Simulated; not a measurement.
**What other settings do to the phonons of Y2CO2 monolayer**

Aim: a phonon run on Y2CO2 monolayer at the usual settings, then tests of other inputs against it.

Method: DFT PBEsol, scalar-relativistic, plane waves, PAW; PAW set soft_1.

### Step 1. The structure

The cell holds 5 atoms: 1 C, 2 Y and 2 O. Cell: a = 3.492 Å, b = 3.492 Å, c = 33.706 Å, α = 90.0°, β = 90.0°, γ = 120.0°. Vacuum lies along c.

### Step 2. Linear response at the zone centre

The cell comes from relaxations at this level that are not shown. The zone centre comes first: it holds the modes that light can see, as far as symmetry allows. No field response is asked, since the mesh shows no gap.

input.yaml reads:

```yaml
crystal:
  lattice:
    - [3.4919716954, 0.0, 0.0]
    - [-1.7459858477, 3.0241361975, 0.0]
    - [0.0, 0.0, 33.7057879802]
  atoms:
    - { symbol: C, position: [0.0, 0.0, 0.2966849494] }
    - { symbol: "Y", position: [0.3333333333, 0.6666666667, 0.3485361879] }
    - { symbol: "Y", position: [0.6666666667, 0.3333333333, 0.2448337109] }
    - { symbol: O, position: [0.6666666667, 0.3333333333, 0.3706391467] }
    - { symbol: O, position: [0.3333333333, 0.6666666667, 0.2227307521] }
  periodic: [true, true, false]
kpoints:
  mp_grid: { grid: [12, 12, 1] }
hamiltonian:
  xc: pbesol
  pseudopotentials: { kind: paw, paw: { folder: soft_1 }, xc_functional: pbe }
scf:
  occupations: { method: methfessel_paxton, width: 0.2 }
output:
  eigenvalues: true
phonons:
  method: dfpt
```

The run is started by

```sh
$ dft run input.yaml --threads 4 --pin off --max-ram 16384MiB --backend cpu --events-out ev --progress --plain --runs-dir out
```

Numbers of over 12 decimals in the logs are rounded to 6 here.

The program printed:

```text
Warning: crystal.symmetry: narrowed to the stabiliser of the run's FFT grids — unitary ops 12 → 6. A phonons.method: dfpt run fills in the rows of the dynamical matrix that it does not solve by its symmetry operations, which is exact only for operations that map its FFT grids onto themselves: filled in by any other, the frequencies could depend on the order in which like atoms are typed, or, by more than the grids' own error, on where the crystal sits among the grids' points. Excluded: 6 operations. The run can therefore solve more perturbations, solve them on more k-points, or both, and cost more. [rest of the remark cut]
Engine: dft, aarch64-unknown-linux-gnu
Pseudopotentials: kind: paw
Pseudopotential: C, paw, valence charge 4, recommended cutoff 420 eV (normal), soft_1/C.paw
Pseudopotential: Y, paw, valence charge 11, recommended cutoff 420 eV (normal), soft_1/Y.paw
Pseudopotential: O, paw, valence charge 6, recommended cutoff 420 eV (normal), soft_1/O.paw
Functional definition: PBEsol
  exchange = pbesol_x
  correlation = pbesol_c
Crystal: 5 atoms, lattice volume = 355.940 Å³
Basis set: ecut = 420 eV, 6923 PW (Γ), exchange–correlation on 48×48×480 points (8 copies of the dense FFT grid, shifted against one another)
Bands: 24, of which v1, the nominal top of the filled ones, is band 19 counted from 1 (18 counted from 0)
Symmetry: 12 space group operations
k-points: 43 of 144 (irreducible under 2 space group operations, time reversal used)
Non-local potential: C, projectors of the file, l = 0: 2, l = 1: 2, l = 2: 1
Non-local potential: Y, projectors of the file, l = 0: 3, l = 1: 2, l = 2: 2, l = 3: 1
Non-local potential: O, projectors of the file, l = 0: 2, l = 1: 2, l = 2: 1
PAW form: soft (Blöchl's): semilocal exchange-correlation on the pseudo side does not see the compensation charge
PAW frozen core: C, regenerated for the run's functional, and the local potential with it (the file was generated under x = pbe(κ = 0.804, μ = 0.219515), c = pbe(β = 0.066725))
PAW frozen core: Y, regenerated for the run's functional, and the local potential with it (the file was generated under x = pbe(κ = 0.804, μ = 0.219515), c = pbe(β = 0.066725))
PAW frozen core: O, regenerated for the run's functional, and the local potential with it (the file was generated under x = pbe(κ = 0.804, μ = 0.219515), c = pbe(β = 0.066725))
PAW one-centre angular grid: C, 110 points (default); XC on 64 Gauss nodes
PAW one-centre angular grid: Y, 590 points (default); XC on 64 Gauss nodes
PAW one-centre angular grid: O, 110 points (default); XC on 64 Gauss nodes
Initial density: superposition of atomic densities (neutral atoms: chi_scale 0, normalization atom)
Initial wavefunctions: pseudopotential atomic-orbital guess
Functional: x = pbesol(κ = 0.804, μ = 0.123457), c = pbesol(β = 0.046)
SCF iter   1: F=—  HF=-8967.102135 eV  |F-HF|=—  |Δ(HF+E_count)|=         —  Δρ=6.72e-2  dr2=1.89e1  ethr=3.10e-3  ⟨swp⟩=9.8  Hψ=7196  notcnv=0
preconditioner: auto → LDOS  [metal: Δε(μ)=0.041 eV  Ē_g=15.872 eV  σ=0.200 eV  W_gap=0.17  n_scr=20 (ndim 8)  ℏωp=11.5 eV  f_vac=0.726  D(μ)=1.45/eV (n_scr^D=8)  β→1.0]
SCF iter   2: F=—  HF=-8985.740034 eV  |F-HF|=—  |Δ(HF+E_count)|=    1.86e1  S|Δr|=    0.00e0  Δρ=1.89e-1  dr2=1.66e2  ethr=3.10e-3  ⟨swp⟩=7.6  Hψ=4100  notcnv=0  defer=33  recentre
SCF iter   3: F=—  HF=-8962.460334 eV  |F-HF|=—  |Δ(HF+E_count)|=    2.33e1  S|Δr|=    0.00e0  Δρ=1.64e-2  dr2=1.58e0  ethr=3.10e-3  ⟨swp⟩=6.4  Hψ=4271  notcnv=0
SCF iter   4: F=—  HF=-8962.102292 eV  |F-HF|=—  |Δ(HF+E_count)|=   3.58e-1  S|Δr|=    0.00e0  Δρ=3.56e-3  dr2=1.61e-1  ethr=3.10e-3  ⟨swp⟩=3.0  Hψ=2063  notcnv=0  defer=4
SCF iter   5: F=—  HF=-8962.097785 eV  |F-HF|=—  |Δ(HF+E_count)|=   4.51e-3  S|Δr|=    0.00e0  Δρ=3.10e-3  dr2=8.33e-2  ethr=4.24e-4  ⟨swp⟩=2.7  Hψ=1799  notcnv=0  defer=4
SCF iter   6: F=—  HF=-8962.089378 eV  |F-HF|=—  |Δ(HF+E_count)|=   8.41e-3  S|Δr|=    0.00e0  Δρ=1.81e-3  dr2=3.79e-2  ethr=2.19e-4  ⟨swp⟩=1.5  Hψ=1115  notcnv=0  defer=4
SCF iter   7: F=—  HF=-8962.084566 eV  |F-HF|=—  |Δ(HF+E_count)|=   4.81e-3  S|Δr|=    0.00e0  Δρ=6.78e-4  dr2=5.74e-3  ethr=9.98e-5  ⟨swp⟩=2.1  Hψ=1489  notcnv=0  defer=4
SCF iter   8: F=—  HF=-8962.083740 eV  |F-HF|=—  |Δ(HF+E_count)|=   8.27e-4  S|Δr|=    0.00e0  Δρ=3.32e-4  dr2=5.17e-4  ethr=1.51e-5  ⟨swp⟩=2.6  Hψ=1915  notcnv=0  defer=4
SCF iter   9: F=—  HF=-8962.083693 eV  |F-HF|=—  |Δ(HF+E_count)|=   4.71e-5  S|Δr|=    0.00e0  Δρ=9.27e-5  dr2=7.68e-5  ethr=1.36e-6  ⟨swp⟩=3.0  Hψ=1990  notcnv=0  defer=4
SCF iter  10: F=—  HF=-8962.083687 eV  |F-HF|=—  |Δ(HF+E_count)|=   6.11e-6  S|Δr|=    0.00e0  Δρ=8.83e-6  dr2=2.47e-7  ethr=2.02e-7  ⟨swp⟩=3.1  Hψ=1813  notcnv=0  defer=4
SCF iter  11: F=—  HF=-8962.083680 eV  |F-HF|=—  |Δ(HF+E_count)|=   6.61e-6  S|Δr|=    0.00e0  Δρ=2.17e-6  dr2=1.08e-8  ethr=6.50e-10  ⟨swp⟩=3.7  Hψ=2697  notcnv=0  defer=4
SCF iter  12: F=—  HF=-8962.083680 eV  |F-HF|=—  |Δ(HF+E_count)|=   5.58e-8  S|Δr|=    0.00e0  Δρ=4.36e-7  dr2=5.71e-10  ethr=2.84e-11  ⟨swp⟩=3.4  Hψ=2334  notcnv=0  defer=4
SCF iter  13: F=—  HF=-8962.083680 eV  |F-HF|=—  |Δ(HF+E_count)|=   6.96e-9  S|Δr|=    0.00e0  Δρ=1.05e-7  dr2=3.30e-11  ethr=1.50e-12  ⟨swp⟩=3.4  Hψ=2333  notcnv=0  defer=4
SCF iter  14: F=-8962.083680 eV  HF=-8962.083680 eV  |F-HF|=1.82e-11  |Δ(HF+E_count)|=  3.24e-10  S|Δr|=    0.00e0  Δρ=2.98e-8  dr2=1.91e-12  ethr=1.00e-12  ⟨swp⟩=20.2  Hψ=10426  notcnv=0
SCF 1 converged in 14 iterations: F = -8962.083680 eV  dr2 = 1.91e-12
  greatest PAW one-centre occupation: 0.993 electrons in one spin orbital (limit 2), on the Y atom at site 2 (counted from 0), in its partial waves of l = 0
DFPT response loops at Γ: preconditioner auto → none (partly filled bands, converged f_vac=0.757); β = 0.50; Broyden in place of MSR1
SCF converged after 14 iterations
Stability not checked: this state was not tested for a lower state beside it, because cold or Methfessel-Paxton smearing, or corrected tetrahedra, fill the levels in a way that the test cannot read (fill_not_monotonic; see scf.lower_state_search)
Free energy (F): -8962.083680 eV
Harris-Foulkes:  -8962.083680 eV  (|F-HF|=1.82e-11)
Internal energy: -8962.078210 eV  (E = F + TS)
E sigma→0 (E₀):  -8962.082313 eV
Entropy (-TS):   -0.005470 eV (-1.094 meV/atom)
Fermi energy:    -5.789698 eV
--- Per-component energies (eV) ---
  E_band       = -742.608812
  E_kinetic    = 1052.200711
  E_local      = -77921.840404  (includes V_loc(G=0)·N_el)
  E_nonlocal   = 184.886610
  E_hartree    = 38381.459098
  E_xc         = -543.431984
  E_vxc        = -650.072411  (∫ρ·V_xc dr)
  E_paw        = -5935.614149  (= ΣΔE_a)
  E_vpaw       = -170.703112  (= ΣTr[D̂ρ^β])
  E_aug_tail   = 0.001589  (compensation charges beyond the density's cutoff)
  E_ewald      = 35819.871095
  E_core_change = 0.389223  (= ΣΔE_core)
  E_smearing   = -0.005470  (= −TS)
  E_closure    = -0.000000  (closes the sum)
  Σ components = -8962.083680   (vs F -8962.083680, Δ=0.00e0)
--- Band table (eV; the first three rows and the last of 43) ---
  k-point 0: bands = [... 15 lower, -8.8249, -8.3261, -6.1012, -4.5944, -4.5944, -1.4208 (-1.4208°), -1.1046 (-1.1046°), -0.8096, ... 1 higher]
  k-point 1: bands = [... 15 lower, -8.6319, -8.2884, -5.9838, -4.9484, -4.7039, -1.4073 (-1.4073°), -1.0060 (-1.0060°), -0.7831, ... 1 higher]
  k-point 2: bands = [... 15 lower, -8.4458, -8.1778, -5.7844, -5.7072, -4.9549, -1.5335 (-1.5335°), -0.8247, -0.6534, ... 1 higher]
  k-point 42: bands = [... 15 lower, -7.9050, -7.8557, -6.7434, -6.3086, -6.0473, -1.5505, -0.8875, -0.1857, ... 1 higher]
  ° read free of the cell's end (the report's vacuum.weakly_bound_levels)
--- Phonons (Γ-DFPT): 10 representative perturbations + reference, on 43 of 144 k-points (Σ response iterations 57) ---
  ASR residual: 5.526e-5 → 0.000e0 eV/Å²; symmetrization residual: 3.767e-6 eV/Å²
  The last average, over the group as it would stand without the narrowing to the FFT grids, took up to 6.542e-7 eV/Å² of the zone centre's force constants
  ASR residual per site (eV/Å²): 5.53e-5 3.02e-5 3.02e-5 1.65e-5 1.62e-5
  Γ frequencies (cm⁻¹): 0.00 0.00 0.00 65.10 65.10 105.32 279.84 279.84 400.93 419.79 429.85 429.85 437.55 443.65 443.65
  non-analytic LO–TO correction: not included (Born effective charges unavailable; polar crystals: no LO–TO splitting at Γ)
```

Elapsed: 1.9 min, on 4 threads of Arm Neoverse V2, shared host; peak memory 1.7 GiB; 7.4 min of CPU time.

This step gave:

```yaml
gap_on_the_k_mesh: 0 eV
sum_rule_residual_before_enforcement: 5.53e-5 eV/Å²
point_group: -3m
area_per_atom: 2.112 Å²
highest_optical_mode_at_the_zone_centre_no_lo_to_term: 443.6 cm⁻¹
lowest_optical_zone_centre_mode: 65.1 cm⁻¹
```

Patterns of degenerate modes are one choice out of their space. The modes at Γ (shares of kinetic energy by element, %):

| mode | frequency (cm⁻¹) | symmetry | C % | Y % | O % |
| --- | --- | --- | --- | --- | --- |
| 1 | 0.0 | acoustic | 5 | 80 | 14 |
| 2 | 0.0 | acoustic | 5 | 80 | 14 |
| 3 | 0.0 | acoustic | 5 | 80 | 14 |
| 4 | 65.1 | Eg | 0 | 86 | 14 |
| 5 | 65.1 | Eg | 0 | 86 | 14 |
| 6 | 105.3 | A1g | 0 | 86 | 14 |
| 7 | 279.8 | Eu | 93 | 7 | 0 |
| 8 | 279.8 | Eu | 93 | 7 | 0 |
| 9 | 400.9 | A2u | 46 | 18 | 36 |
| 10 | 419.8 | A1g | 0 | 14 | 86 |
| 11 | 429.9 | Eg | 0 | 14 | 86 |
| 12 | 429.9 | Eg | 0 | 14 | 86 |
| 13 | 437.6 | A2u | 49 | 1 | 50 |
| 14 | 443.6 | Eu | 2 | 13 | 85 |
| 15 | 443.6 | Eu | 2 | 13 | 85 |

Displacements in mode 4 (65.1 cm⁻¹), the largest set to 1:
```
C1   0.00  0.00  0.00
Y2  -0.60  1.00  0.00
Y3   0.60 -1.00  0.00
O4  -0.57  0.95  0.00
O5   0.57 -0.95  0.00
```

Displacements in mode 9 (400.9 cm⁻¹), the largest set to 1:
```
C1   0.00  0.00  1.00
Y2   0.00  0.00 -0.16
Y3   0.00  0.00 -0.16
O4   0.00  0.00  0.54
O5   0.00  0.00  0.54
```

Before it was imposed, the acoustic sum rule was missed by 5.5e-5 eV/Å². Small misses are needed for a sound result but don't prove that mesh and cutoff are converged. The lowest optical mode is real, 65.1 cm⁻¹.

### Step 3. Response at finite wavevector

Stability and thermal properties need the whole zone. Linear response on a 6×6×1 q mesh gives force constants as far as a supercell of that size would.

Changes to input.yaml since step 2:

```diff
@@ -23 +23,10 @@
   method: dfpt
+  qmesh: [6, 6, 1]
+  temperatures: { t_max: 1000, t_step: 50 }
+  qpath:
+    path:
+      - [0.0, 0.0, 0.0]
+      - [0.5, 0.0, 0.0]
+      - [0.33333333, 0.33333333, 0.0]
+      - [0.0, 0.0, 0.0]
+    npoints: 10
```

The program printed:

```text
[...]
Crystal: 5 atoms, lattice volume = 355.940 Å³
Basis set: ecut = 420 eV, 6923 PW (Γ), exchange–correlation on 48×48×480 points (8 copies of the dense FFT grid, shifted against one another)
Bands: 24, of which v1, the nominal top of the filled ones, is band 19 counted from 1 (18 counted from 0)
Symmetry: 12 space group operations
k-points: 19 of 144 (irreducible under 6 space group operations, time reversal used)
[...]
SCF iter   1: F=—  HF=-8967.101749 eV  |F-HF|=—  |Δ(HF+E_count)|=         —  Δρ=6.72e-2  dr2=1.89e1  ethr=3.10e-3  ⟨swp⟩=9.6  Hψ=3160  notcnv=0
[...]
SCF iter  15: F=-8962.083680 eV  HF=-8962.083680 eV  |F-HF|=8.55e-11  |Δ(HF+E_count)|=  4.49e-10  S|Δr|=    0.00e0  Δρ=1.72e-8  dr2=8.66e-13  ethr=1.00e-12  ⟨swp⟩=19.8  Hψ=4517  notcnv=0
SCF 1 converged in 15 iterations: F = -8962.083680 eV  dr2 = 8.66e-13
[...]
phonons: the bands overlap, so this run is a metal and interpolates without the dipole-dipole term. If the crystal is really an insulator or semiconductor, its LO-TO splitting is missing
NSCF: frozen V_eff on 19 k-points
[...]
DFPT response loops at q = (0, 0, 0) (fractional): preconditioner auto → none (partly filled bands, converged f_vac=0.757); β = 0.50; Broyden in place of MSR1
[...]
SCF converged after 15 iterations
[...]
Free energy (F): -8962.083680 eV
[...]
Internal energy: -8962.078210 eV  (E = F + TS)
E sigma→0 (E₀):  -8962.082313 eV
Entropy (-TS):   -0.005470 eV (-1.094 meV/atom)
Fermi energy:    -5.789699 eV
[...]
--- Band table (eV; the first three rows and the last of 19) ---
  k-point 0: bands = [... 15 lower, -8.8249, -8.3261, -6.1012, -4.5944, -4.5944, -1.4208 (-1.4208°), -1.1046 (-1.1046°), -0.8096, ... 1 higher]
  k-point 1: bands = [... 15 lower, -8.6319, -8.2884, -5.9838, -4.9484, -4.7039, -1.4073 (-1.4073°), -1.0060 (-1.0060°), -0.7831, ... 1 higher]
  k-point 2: bands = [... 15 lower, -8.4458, -8.1778, -5.7844, -5.7072, -4.9549, -1.5335 (-1.5335°), -0.8247, -0.6534, ... 1 higher]
  k-point 18: bands = [... 15 lower, -7.9795, -7.9795, -6.5600, -6.5600, -6.5553, -1.7543, -0.8395, -0.2576, ... 1 higher]
  ° read free of the cell's end (the report's vacuum.weakly_bound_levels)
--- Phonons (Γ-DFPT): 10 representative perturbations + reference (Σ response iterations 55) ---
  ASR residual: 1.692e-5 → 0.000e0 eV/Å²; symmetrization residual: 3.188e-6 eV/Å²
[...]
ASR residual per site (eV/Å²): 1.69e-5 1.34e-5 1.20e-5 7.23e-6 8.57e-6
[...]
--- Phonons (arbitrary-q DFPT): 7 irreducible q on the 6×6×1 mesh ---
  q = [0.0000, 0.0000, 0.0000] (star 1, of the zone-centre solve; hermiticity 5.90e-7, symmetrization 2.00e-13, taken by the last average 7.57e-8): -0.00 0.00 0.00 65.10 65.10 105.32 279.84 279.84 400.93 419.79 429.85 429.85 437.55 443.65 443.65
  q = [0.0000, 0.1667, 0.0000] (star 6, 15 solved perturbations on 78 of 144 k-point pairs; hermiticity 7.99e-7, symmetrization 2.19e-10, taken by the last average 2.35e-7): 39.85 55.87 74.09 85.94 119.26 128.86 264.26 271.78 352.56 385.33 413.32 427.26 438.95 464.85 508.95
[...]
q = [0.1667, 0.1667, 0.0000] (star 6, 10 solved perturbations in 1110 linear systems a pass and spin channel, the states on 144 of 144 k-point pairs; hermiticity 2.61e-7, symmetrization 2.73e-10, taken by the last average 4.86e-8): 48.63 65.19 113.11 125.19 156.04 175.42 240.48 246.41 349.03 374.26 392.99 429.28 435.07 494.77 526.52
[...]
sum rule: each row above includes the acoustic sum rule's correction from the zone centre's row sums; it moved no ω² by more than (0.62 cm⁻¹)²
  mesh force constants: q→R imaginary residual 1.09e-18; ASR residual 1.692e-5 → 0.000e0 eV/Å²; symmetrization residual 1.421e-14 eV/Å²
  interpolated dispersion: 31 rows × 15 modes
  density of states and harmonic sums: on the 24×24×1 q-mesh, interpolated from the force constants of a 6×6×1 supercell (no non-analytic term)
  largest difference from the sums on the solved wave vectors: F 2.15e-2 eV, S 2.82e-5 and C_V 6.73e-6 eV/K
  zero-point energy: 0.259209 eV/cell   skipped modes (ω ≤ 0): 3   left out of the sums: 3.47e-4 of the cell's modes: C_V's classical limit lies that fraction below 3 k_B per atom; for a crystal, a wire or a layer, F and S can be off by more, and a phonons.interpolated_qmesh denser along its periods is the remedy for the sampling
```

Elapsed: 24 min, on 4 threads; peak memory 2.9 GiB.

This step gave:

```yaml
sum_rule_residual_before_enforcement: 1.69e-5 eV/Å²
lowest_frequency_on_the_path: 0 cm⁻¹
highest_frequency_on_the_path_or_at_a_solved_wavevector: 537 cm⁻¹
mean_frequency: 278.8 cm⁻¹
lowest_mode_on_the_q_mesh_acoustic_modes_at_gamma_apart: 33.75 cm⁻¹
zero_point_energy_per_atom: 51.84 meV
heat_capacity_at_300_k: 20.91 J/(mol atoms K)
vibrational_entropy_at_300_k: 25.38 J/(mol atoms K)
edges_of_the_widest_gap_between_branches_on_path_and_mesh: 279.8, 346.2 cm⁻¹
```

Frequencies (cm⁻¹) solved at each irreducible wavevector; negative means imaginary. Frequencies by wavevector, by row:

```csv
q in reciprocal lattice units,star,mode 1,mode 2,mode 3,mode 4,mode 13,mode 14,mode 15
0 0 0,1,0,0,0,65.1,437.6,443.6,443.6
0 0.1667 0,6,39.9,55.9,74.1,85.9,438.9,464.9,508.9
0 0.3333 0,6,33.8,77.9,101.6,119.8,429.2,505.8,529.4
0 -0.5 0,3,70.6,101.1,125.9,134.5,424.8,506,537
0.1667 0.1667 0,6,48.6,65.2,113.1,125.2,435.1,494.8,526.5
0.1667 0.3333 0,12,55.5,90.5,147.9,155.9,432.8,509.2,525.2
0.3333 0.3333 0,2,39.7,39.7,133.8,133.8,440.1,511.1,511.1
```

Symmetry leaves 7 wavevectors to solve. The lowest mode among them, the acoustic zeros apart, lies at q = (0, 0.333, 0) and is real, 33.8 cm⁻¹.

(Part 1 of 2 ends here.)

[Logs are printed without paths, hosts, clocks, repeated set-up lines and the standing remarks that a program may print on its own settings, such as how far it seeks lower states.]

[Hosts, paths, dates, database ids (printed as entryN), source tags and the programs' standing remarks are cut or masked in the printed files.]
